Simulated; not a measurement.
## W2CO2 MXene monolayer: dipole of the cell against applied field, fitted and tested on a withheld row

System: W2CO2 MXene monolayer, 2 O, 2 W and 1 C in the cell. Cell as run: a = 3.096, b = 3.096, c = 22.489 Å, angles 90.0, 90.0, 120.0°, 5 atoms. From the study “W2CO2 MXene monolayer in a perpendicular field”.

Method: plane-wave DFT, PBE-D3(BJ), built-in PAW; response to a field along the normal, atoms held. There is no gap over 0.03 eV, with or without the field. The main runs have no spin polarisation; a magnetic state could lie lower and would change these results. The field series itself is without spin-orbit coupling.

The table, with one value held back:

```csv
applied field (V/Å),dipole of the cell (e·Å)
-0.25,-0.0626
-0.03,-0.0075
0,0.0000
0.03,0.0075
0.15,?
0.25,0.0626
```

Q: What dipole of the cell should the row at applied field = 0.15 V/Å hold? Fit a suitable law to the other rows.

**Law.** In a weak field the induced dipole is proportional to the field, so the points should lie on a straight line whose intercept is the permanent dipole. In symbols, p = c0 + c1 F, with dipole of the cell in e·Å.

**Fit.** Least squares on 5 rows: the means are 0 for F and 2.7756e-18 for the value; the sums about the means are Sxx = 0.1268 and Sxy = 0.03175. So c1 = Sxy/Sxx = 0.250394 and c0 = 2.7756e-18 − c1 × 0 = 0.

```csv
applied field (V/Å),computed,fit,computed − fit
-0.25,-0.0626,-0.06260,0.00000
-0.03,-0.0075,-0.00751,0.00001
0,0.0000,0.00000,0.00000
0.03,0.0075,0.00751,-0.00001
0.25,0.0626,0.06260,0.00000
```

The slope, 0.25 e Å²/V, is the response of the cell; times 14.40 eV Å it is a polarisability volume α of 3.61 Å³. Over the cell's area of 8.302 Å², 4πα/A = 5.46 Å, which in a slab model is d (1 − 1/ε).

**Prediction.** At applied field = 0.15 V/Å the law predicts 0.03756 e·Å. The computed value is 0.0376 e·Å, within one unit of its last digit of the prediction. The row lies between fitted rows, so this is an interpolation. The miss is of the size of the rounding of the printed values.

Measured cost of this study's runs, whether or not they are used above (PBE-D3(BJ), W2CO2, 5 atoms, k-mesh 18×18×1, cutoff 420 eV), all on 4 threads of Arm Neoverse V1, shared host:

| run | runs | wall time |
| --- | --- | --- |
| SCF, bands and DOS | 2 | 25 to 26 s each |
| SCF and bands | 4 | 10 to 11 s each |

[Logs are printed without paths, hosts, clocks, repeated set-up lines and the standing remarks that a program may print on its own settings, such as how far it seeks lower states.]

[Hosts, paths, dates, database ids (printed as entryN), source tags and the programs' standing remarks are cut or masked in the printed files.]

[Maps of the electrostatic potential energy from the program leave out the sawtooth potential of an applied field or a dipole correction, so their vacuum need not be flat; planar profiles and work functions include it.]
